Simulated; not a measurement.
**Levels of theory for the phonons of Ca2H3F (built on the sites of a database entry of Ca2H3Br)**

Which level is worth its cost for the vibrations of Ca2H3F (built on the sites of a database entry of Ca2H3Br)?

Method: DFT PBEsol, scalar-relativistic, plane waves, PAW, in the first sound run; inputs show where later runs differ.

The structure was built from a prototype and need not be the compound's stable phase.

**1. Set-up**

Symmetry: P-3m1, No. 164, trigonal system. Conventional cell: a = 3.771 Å, b = 3.771 Å, c = 6.621 Å, α = 90.00°, β = 90.00°, γ = 120.00°. Ca has 7 H at 2.19 to 2.50 Å and 3 F at 3.01 Å nearest. Nearest to H lie 4 Ca at 2.19 to 2.22 Å. H has 6 H at 2.39 Å and 6 Ca at 2.50 Å nearest. Nearest to F lie 6 Ca at 3.01 Å. Farther neighbours and most contacts between anions are not listed.

Structure file:

```cif
data_structure
_symmetry_space_group_name_H-M 'P-3m1'
_symmetry_Int_Tables_number 164
_cell_length_a 3.7707
_cell_length_b 3.7707
_cell_length_c 6.6213
_cell_angle_alpha 90.000
_cell_angle_beta 90.000
_cell_angle_gamma 120.000
_cell_volume 81.53
loop_
_atom_site_label
_atom_site_type_symbol
_atom_site_symmetry_multiplicity
_atom_site_Wyckoff_symbol
_atom_site_fract_x
_atom_site_fract_y
_atom_site_fract_z
_atom_site_occupancy
Ca1 Ca 2 d 0.66667 0.33333 0.18576 1
H1 H 2 d 0.66667 0.33333 0.85048 1
H2 H 1 a 0.00000 0.00000 0.00000 1
F1 F 1 b 0.00000 0.00000 0.50000 1
```

**2. Rough relaxation**

A rough relaxation comes first, because large forces or stress need no tight tolerances yet.

Input file input.yaml:

```yaml
crystal:
  lattice:
    - [3.77067, 0.0, 0.0]
    - [-1.88534, 3.2655, 0.0]
    - [0.0, 0.0, 6.62127]
  atoms:
    - { symbol: Ca, position: [0.66666667, 0.33333333, 0.18575608] }
    - { symbol: Ca, position: [0.33333333, 0.66666667, 0.81424392] }
    - { symbol: H, position: [0.66666667, 0.33333333, 0.85047583] }
    - { symbol: H, position: [0.33333333, 0.66666667, 0.14952417] }
    - { symbol: H, position: [0.0, 0.0, 0.0] }
    - { symbol: F, position: [0.0, 0.0, 0.5] }
kpoints:
  mp_grid: { grid: [6, 6, 4] }
hamiltonian:
  xc: pbesol
scf:
  occupations: { method: gaussian, width: 0.1 }
output:
  forces: true
  stress: true
  eigenvalues: true
relax:
  adjacent_minimum: "off"
  f_tol: 0.05
  max_steps: 80
  cell: { stress_tol: 0.5 }
```

Started as:

```console
$ dft run input.yaml --threads 8 --pin off --max-ram 14336MiB --backend cpu --events-out ev --progress --plain --runs-dir out
```

Numbers of over 12 decimals in the logs are rounded to 6 here.

The log of the run:

```text
The last accepted step is kept in <dir> (removed where the run ends without a failure and the disk answers)
Engine: dft, aarch64-unknown-linux-gnu
Pseudopotentials: kind: paw
Pseudopotential: Ca, paw, valence charge 10, recommended cutoff 420 eV (normal), Ca.paw
Pseudopotential: H, paw, valence charge 1, recommended cutoff 420 eV (normal), H.paw
[...]
- [-1.851096, 3.206187, -1.2745693298769365e-17]
    - [-2.238136379147269e-17, -3.876565922951308e-17, 5.531969]
  atoms:
    - { symbol: Ca, position: [0.666667, 0.333333, 0.235457] }
    - { symbol: Ca, position: [0.333333, 0.666667, 0.764543] }
    - { symbol: H, position: [0.666667, 0.333333, 0.805276] }
    - { symbol: H, position: [0.333333, 0.666667, 0.194724] }
    - { symbol: H, position: [0, 0, 0] }
    - { symbol: F, position: [0.0, 0, 0.5] }
[key lines of the parts left out:]
SCF converged after 4 iterations
Free energy (F): -4440.099351 eV
Fermi energy:    8.858071 eV
P = ⅓ Tr σ = -0.0927 GPa (-0.927 kbar)
```

It took 3.5 s on 8 threads of Arm Neoverse V2, shared host; peak memory 0.4 GiB.

Step by step:

| step | energy less that of the first step (eV) | largest force component (eV/Å) | pressure (GPa) | volume (Å³) |
| --- | --- | --- | --- | --- |
| 1 | 0.0000 | 1.3703 | -3.67 | 81.53 |
| 2 | -0.3804 | 0.2428 | -5.29 | 78.13 |
| 3 | -0.6100 | 0.1953 | -3.71 | 73.26 |
| 4 | -0.7495 | 0.1536 | -0.86 | 67.93 |
| 5 | -0.7854 | 0.0678 | 0.58 | 65.47 |
| 6 | -0.7883 | 0.0346 | 0.05 | 66.05 |
| 7* | -0.7802 | 0.0345 | -0.17 | 66.05 |
| 8 | -0.7824 | 0.0106 | -0.08 | 65.66 |
| 9* | -0.7818 | 0.0104 | -0.09 | 65.66 |

Relaxation steps marked * repeat the geometry before them on a plane-wave basis chosen anew for their cell, so energy and pressure can jump there.

The run keeps the 12 symmetry operations that it works with, so distortions that break them were not tested.

| cell as run | before | after | change |
| --- | --- | --- | --- |
| a (Å) | 3.771 | 3.702 | -1.8 % |
| b (Å) | 3.771 | 3.702 | -1.8 % |
| c (Å) | 6.621 | 5.532 | -16.5 % |
| volume (Å³/atom) | 13.59 | 10.94 | -19.5 % |

The atoms that moved most (Å, as changes of fractional coordinates times the final cell):

| atom | dx | dy | dz | length |
| --- | --- | --- | --- | --- |
| Ca1 | 0.000 | 0.000 | 0.275 | 0.275 |
| Ca2 | 0.000 | 0.000 | -0.275 | 0.275 |
| H4 | 0.000 | 0.000 | 0.250 | 0.250 |
| H3 | 0.000 | 0.000 | -0.250 | 0.250 |

Final coordinates:

```xyz
6
Lattice="3.7022 0.0000 0.0000 -1.8511 3.2062 0.0000 0.0000 0.0000 5.5320" Properties=species:S:1:pos:R:3 pbc="T T T"
Ca    1.8511    1.0687    1.3025
Ca    0.0000    2.1375    4.2294
H     1.8511    1.0687    4.4548
H     0.0000    2.1375    1.0772
H     0.0000    0.0000    0.0000
F     0.0000    0.0000    2.7660
```

This step gave:

```yaml
pressure: -0.09274 GPa
gap_on_the_k_mesh: 1.281 eV
volume_per_atom: 10.94 Å³
direct_gap_on_mesh: 1.705 eV
```

In this step the volume went from 13.59 to 10.94 Å³/atom.

**3. Bringing the structure to rest**

The cell and atoms are relaxed, since residual forces and stress would shift the frequencies.

Input file input.yaml:

```yaml
crystal:
  lattice:
    - [3.7021873955, 2.8343e-06, 0.0]
    - [-1.8510961524, 3.2061869169, 0.0]
    - [0.0, 0.0, 5.5319685246]
  atoms:
    - { symbol: Ca, position: [0.6666666667, 0.3333333333, 0.2354573369] }
    - { symbol: Ca, position: [0.3333333333, 0.6666666667, 0.7645426631] }
    - { symbol: H, position: [0.6666666667, 0.3333333333, 0.8052759562] }
    - { symbol: H, position: [0.3333333333, 0.6666666667, 0.1947240438] }
    - { symbol: H, position: [0.0, 0.0, 0.0] }
    - { symbol: F, position: [0.0, 0.0, 0.5] }
kpoints:
  mp_grid: { grid: [9, 9, 4] }
hamiltonian:
  xc: pbesol
scf:
  occupations: { method: gaussian, width: 0.02 }
output:
  forces: true
  stress: true
  eigenvalues: true
relax:
  adjacent_minimum: "off"
  f_tol: 0.005
  max_steps: 80
  cell: { stress_tol: 0.05 }
```

The log of the run:

```text
[...]
Crystal: 6 atoms, lattice volume = 65.664 Å³
Basis set: ecut = 420 eV, 1303 PW (Γ), exchange–correlation on 50×50×80 points (8 copies of the dense FFT grid, shifted against one another)
Bands: 21, of which v1, the nominal top of the filled ones, is band 15 counted from 1 (14 counted from 0)
Symmetry: 12 space group operations
[...]
k-points: 43 of 324
[...]
cell:  # Å, volume = 65.6022 Å³
    - [3.699413, 2.8322184709312666e-6, 0]
    - [-1.849709, 3.203784, 0]
    - [0, 0, 5.535055]
  atoms:
    - { symbol: Ca, position: [0.666667, 0.333333, 0.235283] }
    - { symbol: Ca, position: [0.333333, 0.666667, 0.764717] }
    - { symbol: H, position: [0.666667, 0.333333, 0.804773] }
    - { symbol: H, position: [0.333333, 0.666667, 0.195227] }
    - { symbol: H, position: [0, 0, 0] }
    - { symbol: F, position: [0, 0, 0.500000] }
[key lines of the parts left out:]
SCF converged after 4 iterations
Free energy (F): -4440.100151 eV
Fermi energy:    8.877077 eV
P = ⅓ Tr σ = -0.0139 GPa (-0.139 kbar)
```

Wall time 2 s (8 threads); peak memory 0.42 GiB; 12 s of CPU time.

Little changed from the start: no atom moved by 0.005 Å and no cell edge by 0.1 %.

Numbers from this step:

| Item | Value |
| --- | --- |
| pressure | -0.01387 GPa |
| gap on the k-mesh | 1.314 eV |
| volume per atom | 10.93 Å³ |
| direct gap on mesh | 1.719 eV |

In this step the volume went from 10.94 to 10.93 Å³/atom.

**4. Tight relaxation**

Phonons need a cell at rest on their own settings, so the relaxation is repeated with tight tolerances on forces and stress on the k mesh and occupations of the first response run.

Input file input.yaml:

```yaml
crystal:
  lattice:
    - [3.6994125701, 2.8322e-06, 0.0]
    - [-1.8497087378, 3.2037838487, 0.0]
    - [0.0, 0.0, 5.5350550685]
  atoms:
    - { symbol: Ca, position: [0.6666666667, 0.3333333333, 0.2352832683] }
    - { symbol: Ca, position: [0.3333333333, 0.6666666667, 0.7647167317] }
    - { symbol: H, position: [0.6666666667, 0.3333333333, 0.804773153] }
    - { symbol: H, position: [0.3333333333, 0.6666666667, 0.195226847] }
    - { symbol: H, position: [0.0, 0.0, 0.0] }
    - { symbol: F, position: [0.0, 0.0, 0.5] }
kpoints:
  mp_grid: { grid: [9, 9, 4] }
hamiltonian:
  xc: pbesol
scf:
  occupations: { method: fixed }
output:
  forces: true
  stress: true
  eigenvalues: true
relax:
  adjacent_minimum: "off"
  f_tol: 0.001
  max_steps: 60
  cell: { stress_tol: 0.01 }
```

The log of the run:

```text
[...]
Crystal: 6 atoms, lattice volume = 65.602 Å³
Basis set: ecut = 420 eV, 1303 PW (Γ), exchange–correlation on 50×50×80 points (8 copies of the dense FFT grid, shifted against one another)
Bands: 21, of which v1, the nominal top of the filled ones, is band 15 counted from 1 (14 counted from 0)
Symmetry: 12 space group operations
[...]
k-points: 43 of 324
[...]
cell:  # Å, volume = 65.5942 Å³
    - [3.698562, 2.831544886881545e-6, 0]
    - [-1.849284, 3.203047, 0]
    - [0, 0, 5.536933]
  atoms:
    - { symbol: Ca, position: [0.666667, 0.333333, 0.235261] }
    - { symbol: Ca, position: [0.333333, 0.666667, 0.764739] }
    - { symbol: H, position: [0.666667, 0.333333, 0.804921] }
    - { symbol: H, position: [0.333333, 0.666667, 0.195079] }
    - { symbol: H, position: [0, 0, 0] }
    - { symbol: F, position: [0, 0, 0.5] }
[key lines of the parts left out:]
SCF converged after 6 iterations
Free energy (F): -4440.100180 eV
Fermi energy:    8.223819 eV
P = ⅓ Tr σ = 0.0017 GPa (0.017 kbar)
```

Elapsed: 3.4 s, on 8 threads; peak memory 0.42 GiB; 22 s of CPU time.

Little changed from the start: no atom moved by 0.005 Å and no cell edge by 0.1 %.

Numbers from this step:

```yaml
pressure: 0.001747 GPa
gap_on_the_k_mesh: 1.313 eV
direct_gap_on_mesh: 1.715 eV
```

The largest force component left is 0.24 meV/Å and the pressure is 0.002 GPa, within the tolerances set. The cell now holds 10.93 Å³/atom.

(Continued in part 2 of 4.)

[Logs are printed without paths, hosts, clocks, repeated set-up lines and the standing remarks that a program may print on its own settings, such as how far it seeks lower states.]

[Hosts, paths, dates, database ids (printed as entryN), source tags and the programs' standing remarks are cut or masked in the printed files.]
